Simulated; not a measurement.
**K2CuI6 (started from the K2PtCl6 type) (Fm-3m): Hubbard U and Hund's J by constrained RPA**

Wanted: the parameters of a Hubbard-Kanamori model for K2CuI6 (started from the K2PtCl6 type) (Fm-3m).

Calculated with an electronic-structure code; non-magnetic PBEsol, then constrained RPA, plane waves, PAW.

The structure was built from a prototype and need not be the compound's stable phase.

## 1. Set-up

Symmetry: Fm-3m, No. 225, cubic system. Conventional cell: a = 10.783 Å, b = 10.783 Å, c = 10.783 Å, α = 90.00°, β = 90.00°, γ = 90.00°. K has 12 I at 3.81 Å nearest. Nearest to Cu lie 6 I at 2.67 Å. Nearest to I lie 1 Cu at 2.67 Å and 4 K at 3.81 Å. Farther neighbours and most contacts between anions are not listed.

Coordinates:

```cif
data_structure
_symmetry_space_group_name_H-M 'P 1'
_symmetry_Int_Tables_number 1
_cell_length_a 7.6250
_cell_length_b 7.6250
_cell_length_c 7.6250
_cell_angle_alpha 60.000
_cell_angle_beta 60.000
_cell_angle_gamma 60.000
_cell_volume 313.48
loop_
_atom_site_label
_atom_site_type_symbol
_atom_site_fract_x
_atom_site_fract_y
_atom_site_fract_z
_atom_site_occupancy
K1 K 0.25000 0.25000 0.25000 1
K2 K 0.75000 0.75000 0.75000 1
Cu3 Cu 0.00000 0.00000 0.00000 1
I4 I 0.24722 0.24722 0.75278 1
I5 I 0.75278 0.75278 0.24722 1
I6 I 0.24722 0.75278 0.24722 1
I7 I 0.75278 0.24722 0.75278 1
I8 I 0.75278 0.24722 0.24722 1
I9 I 0.24722 0.75278 0.75278 1
```

The structure was relaxed with PBEsol. The structure type comes from a generator and need not be one that this composition takes. The structure was generated from a model, not taken from a measurement. The runs that relaxed it are not among those shown. The program's search for lower electronic states was switched off, so nothing shows that the state found is the lowest. Spin-orbit coupling is left out unless a step names it. The default PAW set here is soft_2. Its files were made with PBE.

## 2. PBEsol bands and orbital weights

This step: DFT, PBEsol, plane waves, PAW.

Input file input.yaml:

```yaml
crystal:
  lattice:
    - [5.39172249, 0.0, 5.39172249]
    - [5.39172249, 5.39172249, 0.0]
    - [0.0, 5.39172249, 5.39172249]
  atoms:
    - { symbol: K, position: [0.25, 0.25, 0.25] }
    - { symbol: K, position: [0.75, 0.75, 0.75] }
    - { symbol: Cu, position: [0.0, 0.0, 0.0] }
    - { symbol: I, position: [0.2472174078, 0.2472174078, 0.7527825922] }
    - { symbol: I, position: [0.7527825922, 0.7527825922, 0.2472174078] }
    - { symbol: I, position: [0.2472174078, 0.7527825922, 0.2472174078] }
    - { symbol: I, position: [0.7527825922, 0.2472174078, 0.7527825922] }
    - { symbol: I, position: [0.7527825922, 0.2472174078, 0.2472174078] }
    - { symbol: I, position: [0.2472174078, 0.7527825922, 0.7527825922] }
kpoints:
  mp_grid: { grid: [4, 4, 4] }
  band_path:
    path:
      - [[0.0, 0.0, 0.0], [0.5, 0.0, 0.5], [0.625, 0.25, 0.625]]
      - [[0.375, 0.375, 0.75], [0.0, 0.0, 0.0], [0.5, 0.5, 0.5], [0.5, 0.25, 0.75], [0.5, 0.0, 0.5]]
    npoints: 10
hamiltonian:
  xc: pbesol
scf:
  occupations: { method: gaussian, width: 0.08 }
  n_extra_bands: 19
  max_iter: 150
  lower_state_search: "off"
output:
  eigenvalues: true
  forces: true
  stress: true
  fatbands: true
  write_density: true
  write_potential: true
  elf: true
  volumetric_format: npy
```

Launch:

```bash
$ dft run input.yaml --threads 4 --pin off --max-ram 14745MiB --backend cpu --events-out ev --progress --plain --runs-dir out
```

Numbers of over 12 decimals in the logs are rounded to 6 here.

The log of the run:

```text
scf.n_extra_bands = 19 over 70 filled bands (N_el = 139.0): the run solves 89 bands
Engine: dft, aarch64-unknown-linux-gnu
Pseudopotentials: kind: paw
Pseudopotential: K, paw, valence charge 9, recommended cutoff 420 eV (normal), K.paw
Pseudopotential: Cu, paw, valence charge 19, recommended cutoff 420 eV (normal), Cu.paw
Pseudopotential: I, paw, valence charge 17, recommended cutoff 420 eV (normal), I.paw
Functional definition: PBEsol
  exchange = pbesol_x
  correlation = pbesol_c
Crystal: 9 atoms, lattice volume = 313.482 Å³
Basis set: ecut = 420 eV, 6183 PW (Γ), exchange–correlation on 108×108×108 points (8 copies of the dense FFT grid, shifted against one another)
Bands: 89, of which v1, the nominal top of the filled ones, is band 70 counted from 1 (69 counted from 0)
Symmetry: 48 space group operations
Space group: Fm-3m (ITA 225), of the structure as read, at distance tolerance 6.8e-5 Å
k-points: 8 of 64
Non-local potential: K, projectors of the file, l = 0: 3, l = 1: 2, l = 2: 2
Non-local potential: Cu, projectors of the file, l = 0: 3, l = 1: 2, l = 2: 3, l = 3: 1
Non-local potential: I, projectors of the file, l = 0: 2, l = 1: 2, l = 2: 2, l = 3: 2
PAW form: soft (Blöchl's): semilocal exchange-correlation on the pseudo side does not see the compensation charge
PAW frozen core: K, regenerated for the run's functional, and the local potential with it (the file was generated under x = pbe(κ = 0.804, μ = 0.219515), c = pbe(β = 0.066725))
PAW frozen core: Cu, regenerated for the run's functional, and the local potential with it (the file was generated under x = pbe(κ = 0.804, μ = 0.219515), c = pbe(β = 0.066725))
PAW frozen core: I, regenerated for the run's functional, and the local potential with it (the file was generated under x = pbe(κ = 0.804, μ = 0.219515), c = pbe(β = 0.066725))
PAW one-centre angular grid: K, 110 points (default); XC on 64 Gauss nodes
PAW one-centre angular grid: Cu, 590 points (default); XC on 64 Gauss nodes
PAW one-centre angular grid: I, 590 points (default); XC on 64 Gauss nodes
Initial density: superposition of atomic densities (neutral atoms: chi_scale 0, normalization atom), corrected by the library's trained network
Initial wavefunctions: pseudopotential atomic-orbital guess
Functional: x = pbesol(κ = 0.804, μ = 0.123457), c = pbesol(β = 0.046)
SCF iter   1: F=—  HF=-54219.980287 eV  |F-HF|=—  |Δ(HF+E_count)|=         —  Δρ=4.80e-3  dr2=4.48e-2  ethr=1.77e-3  ⟨swp⟩=8.0  Hψ=3143  notcnv=0  defer=80
preconditioner: auto → LDOS  [metal: Δε(μ)=0.069 eV  Ē_g=11.769 eV  σ=0.080 eV  W_gap=0.40  n_scr=64 (ndim 8)  ℏωp=17.2 eV  f_vac=0.057  D(μ)=3.74/eV (n_scr^D=14)  β→1.0]
SCF iter   2: F=—  HF=-54219.982979 eV  |F-HF|=—  |Δ(HF+E_count)|=   2.69e-3  Δρ=4.21e-3  dr2=3.22e-2  ethr=3.22e-5  ⟨swp⟩=2.0  Hψ=1436  notcnv=0  defer=99
SCF iter   3: F=—  HF=-54219.973543 eV  |F-HF|=—  |Δ(HF+E_count)|=   9.44e-3  Δρ=1.91e-3  dr2=7.48e-3  ethr=2.32e-5  ⟨swp⟩=2.0  Hψ=1186  notcnv=0  defer=99
SCF iter   4: F=—  HF=-54219.972969 eV  |F-HF|=—  |Δ(HF+E_count)|=   5.74e-4  Δρ=1.21e-3  dr2=3.24e-3  ethr=5.38e-6  ⟨swp⟩=1.1  Hψ=615  notcnv=0  defer=99
SCF iter   5: F=—  HF=-54219.972662 eV  |F-HF|=—  |Δ(HF+E_count)|=   3.07e-4  Δρ=5.61e-4  dr2=7.80e-4  ethr=2.33e-6  ⟨swp⟩=2.0  Hψ=655  notcnv=0  defer=99
SCF iter   6: F=—  HF=-54219.972581 eV  |F-HF|=—  |Δ(HF+E_count)|=   8.04e-5  Δρ=5.67e-5  dr2=5.65e-6  ethr=5.61e-7  ⟨swp⟩=2.0  Hψ=740  notcnv=0  defer=99
SCF iter   7: F=—  HF=-54219.972503 eV  |F-HF|=—  |Δ(HF+E_count)|=   7.82e-5  Δρ=2.56e-5  dr2=2.83e-6  ethr=4.06e-9  ⟨swp⟩=2.4  Hψ=1163  notcnv=0  defer=99
SCF iter   8: F=-54219.972503 eV  HF=-54219.972503 eV  |F-HF|=6.92e-9  |Δ(HF+E_count)|=   1.91e-7  Δρ=6.08e-6  dr2=5.98e-8  ethr=7.19e-11  ⟨swp⟩=19.8  Hψ=6488  notcnv=0
SCF 1 converged in 8 iterations: F = -54219.972503 eV  dr2 = 5.98e-8
  greatest PAW one-centre occupation: 1.000 electrons in one spin orbital (limit 2), on the Cu atom at site 2 (counted from 0), in its partial waves of l = 0
NSCF: frozen V_eff on 62 k-points
SCF converged after 8 iterations
Free energy (F): -54219.972503 eV
Harris-Foulkes:  -54219.972503 eV  (|F-HF|=6.92e-9)
Internal energy: -54219.960004 eV  (E = F + TS)
E sigma→0 (E₀):  -54219.966253 eV
Entropy (-TS):   -0.012500 eV (-1.389 meV/atom)
Fermi energy:    5.835637 eV
--- Per-component energies (eV) ---
  E_band       = -2996.321664
  E_kinetic    = 1941.619941
  E_local      = -20253.925737  (includes V_loc(G=0)·N_el)
  E_nonlocal   = -116.046844
  E_hartree    = 9823.886381
  E_xc         = -1117.730434
  E_vxc        = -1211.520028  (∫ρ·V_xc dr)
  E_paw        = -31565.828840  (= ΣΔE_a)
  E_vpaw       = -3004.197697  (= ΣTr[D̂ρ^β])
  E_aug_tail   = 0.000344  (compensation charges beyond the density's cutoff)
  E_ewald      = -12934.829641
  E_core_change = 2.894825  (= ΣΔE_core)
  E_smearing   = -0.012500  (= −TS)
  E_closure    = 0.000000  (closes the sum)
  Σ components = -54219.972503   (vs F -54219.972503, Δ=0.00e0)
--- Forces (eV/Å), atoms counted from 1 ---
  atom   1  K     -0.00000000    -0.00000000    -0.00000000
  atom   2  K      0.00000000    -0.00000000     0.00000000
  atom   3  Cu    -0.00000000     0.00000000    -0.00000000
  atom   4  I      0.00130509    -0.00000000     0.00000000
  atom   5  I     -0.00130509    -0.00000000     0.00000000
  atom   6  I      0.00000000    -0.00000000     0.00130509
  atom   7  I      0.00000000     0.00000000    -0.00130509
  atom   8  I     -0.00000000     0.00130509     0.00000000
  atom   9  I      0.00000000    -0.00130509     0.00000000
  max |Σ_I F_I| component: 6.43e-18 eV/Å
--- Stress (GPa, compression-positive) ---
       -0.000857      -0.000000      -0.000000
        0.000000      -0.000857       0.000000
        0.000000       0.000000      -0.000857
  P = ⅓ Tr σ = -0.0009 GPa (-0.009 kbar)
--- Band table (eV; the first three rows and the last of 8) ---
  k-point 0: bands = [... 66 lower, 6.0012, 6.0012, 6.0012, 6.3767, 6.3767, 8.2075, 9.3665, 9.7749, ... 15 higher]
  k-point 1: bands = [... 66 lower, 5.6238, 5.6238, 5.7814, 6.2174, 6.2174, 8.7456, 9.8463, 10.4958, ... 15 higher]
  k-point 2: bands = [... 66 lower, 5.3771, 5.5479, 5.5479, 6.1461, 6.1461, 9.6226, 10.3522, 11.0608, ... 15 higher]
  k-point 7: bands = [... 66 lower, 4.8645, 5.3901, 5.3901, 5.5673, 6.0492, 10.2938, 11.3926, 11.5406, ... 15 higher]
```

Run time: 27 s. Hardware: 4 threads of Arm Neoverse V2, shared host; peak memory 1.4 GiB.

The column dr2 measures how far the density is from self-consistency, as an energy; F and HF (Harris–Foulkes) agree once it is small.

Numbers from this step:

```
pressure : -8.57e-4 GPa
```

The electronic bands at the labelled points (eV, zero at the Fermi level):

```csv
point,band 66,band 67,band 68,band 69,band 70,band 71,band 72,band 73
Γ,-0.26,0.17,0.17,0.17,0.54,0.54,2.37,3.53
halfway,-0.49,-0.43,-0.43,-0.26,0.14,0.52,3.13,4.19
X,-1.35,-1.10,-0.58,-0.58,0.12,0.51,4.41,5.37
halfway,-1.17,-1.16,-0.56,-0.56,0.04,0.45,4.42,5.40
U,-1.10,-0.88,-0.53,-0.45,-0.20,0.36,4.38,5.30
jump to K,-1.10,-0.88,-0.53,-0.45,-0.20,0.36,4.38,5.30
halfway,-0.55,-0.32,-0.27,-0.12,0.22,0.30,3.16,4.24
Γ,-0.26,0.17,0.17,0.17,0.54,0.54,2.37,3.53
halfway,-0.48,-0.21,-0.21,-0.05,0.38,0.38,2.91,4.01
L,-0.59,-0.46,-0.29,-0.29,0.31,0.31,3.79,4.52
halfway,-0.69,-0.57,-0.53,-0.46,-0.04,0.28,4.08,4.87
W,-0.97,-0.97,-0.45,-0.45,-0.27,0.21,4.46,5.56
halfway,-1.18,-0.98,-0.69,-0.45,-0.03,0.39,4.44,5.47
X,-1.35,-1.10,-0.58,-0.58,0.12,0.51,4.41,5.37
```

Of the projections kept (Cu 3d, I 5p), the largest for each band there; the rest of the weight can lie on other orbitals:

```csv
point,band 66,band 67,band 68,band 69,band 70,band 71,band 72,band 73
Γ,I 5p 0.98,I 5p 1.00,I 5p 1.00,I 5p 1.00,I 5p 0.84,I 5p 0.84,I 5p 0.17,-
X,I 5p 0.77,I 5p 0.58,I 5p 0.99,I 5p 0.99,I 5p 1.00,I 5p 0.83,I 5p 0.19,I 5p 0.10
U,I 5p 0.88,I 5p 0.97,I 5p 0.98,I 5p 0.80,I 5p 0.97,I 5p 0.85,I 5p 0.22,I 5p 0.03
K,I 5p 0.88,I 5p 0.97,I 5p 0.98,I 5p 0.80,I 5p 0.97,I 5p 0.85,I 5p 0.22,I 5p 0.03
Γ,I 5p 0.98,I 5p 1.00,I 5p 1.00,I 5p 1.00,I 5p 0.84,I 5p 0.84,I 5p 0.17,-
L,I 5p 0.99,I 5p 1.00,I 5p 0.99,I 5p 0.99,I 5p 0.87,I 5p 0.87,I 5p 0.21,I 5p 0.05
```

ELF in the ac plane of the conventional cell at fractional y = 0.000, with atoms of Cu and I within 0.2 Å of it. It is the smooth field of the valence electrons, not physical close to the nuclei.

Values, 13 rows by 16 columns, each cell a mean:
```
0.34 0.20 0.56 0.47 0.47 0.64 0.27 0.04 0.05 0.16 0.60 0.52 0.44 0.59 0.28 0.28
0.45 0.32 0.27 0.60 0.67 0.36 0.23 0.47 0.49 0.30 0.28 0.62 0.65 0.34 0.26 0.43
0.43 0.64 0.37 0.10 0.11 0.25 0.68 0.53 0.47 0.68 0.39 0.10 0.10 0.24 0.64 0.48
0.39 0.68 0.49 0.06 0.05 0.33 0.69 0.41 0.36 0.66 0.48 0.06 0.05 0.34 0.71 0.44
0.59 0.46 0.20 0.47 0.51 0.23 0.37 0.54 0.55 0.44 0.20 0.45 0.52 0.24 0.38 0.58
0.12 0.13 0.55 0.62 0.56 0.57 0.25 0.21 0.24 0.19 0.52 0.58 0.59 0.62 0.21 0.11
0.02 0.21 0.62 0.40 0.31 0.58 0.30 0.41 0.54 0.22 0.58 0.35 0.34 0.62 0.35 0.03
0.22 0.14 0.48 0.67 0.64 0.54 0.22 0.23 0.25 0.20 0.45 0.63 0.66 0.58 0.17 0.19
0.60 0.56 0.23 0.34 0.38 0.18 0.46 0.57 0.56 0.52 0.21 0.32 0.39 0.19 0.49 0.62
0.34 0.67 0.53 0.06 0.03 0.37 0.71 0.38 0.33 0.66 0.53 0.06 0.03 0.37 0.72 0.40
0.49 0.61 0.28 0.16 0.20 0.21 0.62 0.58 0.55 0.66 0.30 0.16 0.20 0.20 0.58 0.53
0.35 0.24 0.34 0.65 0.70 0.46 0.19 0.35 0.38 0.20 0.35 0.68 0.68 0.43 0.23 0.34
0.45 0.21 0.58 0.42 0.41 0.63 0.32 0.03 0.03 0.19 0.62 0.46 0.38 0.58 0.29 0.34
```
Columns run along a (10.8 Å), rows up along c (10.8 Å), edges of the conventional cell, whose origin can differ from the input's. Atoms in or near the plane, at fractional coordinates: Cu at (0.00, 0.00), Cu at (0.50, 0.50), I at (0.25, 0.00), I at (0.75, 0.50), I at (0.25, 0.50), I at (0.75, 0.00), I at (0.00, 0.25), I at (0.50, 0.75), I at (0.00, 0.75), I at (0.50, 0.25).

Valence density in the ac plane of the conventional cell at fractional y = 0.000, with atoms of Cu and I within 0.2 Å of it. It is the smooth field of the valence electrons, not physical close to the nuclei.

Values in e/Å³, 13 rows by 16 columns, each cell a mean:
```
10  0  0  4  6  1  0  0  0  0  0  4  6  1  0  6
 0  0  0  0  0  0  0  0  0  0  0  0  0  0  0  0
 6  1  0  0  0  0  0  3  5  1  0  0  0  0  0  4
 9  1  0  0  0  0  1  7  9  1  0  0  0  0  0  6
 0  0  0  0  0  0  0  1  1  0  0  0  0  0  0  0
 0  0  0  2  3  0  0  2  3  0  0  2  2  0  0  0
 0  0  0  7 12  1  0 14 24  1  1  8 11  1  0  0
 0  0  0  1  1  0  0  1  1  0  0  1  1  0  0  0
 1  0  0  0  0  0  0  1  1  0  0  0  0  0  0  1
11  1  0  0  0  0  1  8 11  1  0  0  0  0  1  7
 3  0  0  0  0  0  0  2  3  0  0  0  0  0  0  2
 0  0  0  0  0  0  0  0  0  0  0  0  0  0  0  0
18  1  1  6  8  1  0  0  0  0  0  5  9  1  0 10
```
Columns run along a (10.8 Å), rows up along c (10.8 Å), edges of the conventional cell, whose origin can differ from the input's. Atoms in or near the plane, at fractional coordinates: Cu at (0.00, 0.00), Cu at (0.50, 0.50), I at (0.25, 0.00), I at (0.75, 0.50), I at (0.25, 0.50), I at (0.75, 0.00), I at (0.00, 0.25), I at (0.50, 0.75), I at (0.00, 0.75), I at (0.50, 0.25).

(Continued in part 2 of 2.)

[Paths, hosts, dates, memory and timing lines, banners, echoed tables and standing remarks are left out of the program output.]

[Logs are printed without paths, hosts, clocks, repeated set-up lines and the standing remarks that a program may print on its own settings, such as how far it seeks lower states.]

[Runs of the session that timed out or met a known fault of the program may be left out.]

[Hosts, paths, dates, database ids (printed as entryN), source tags and the programs' standing remarks are cut or masked in the printed files.]
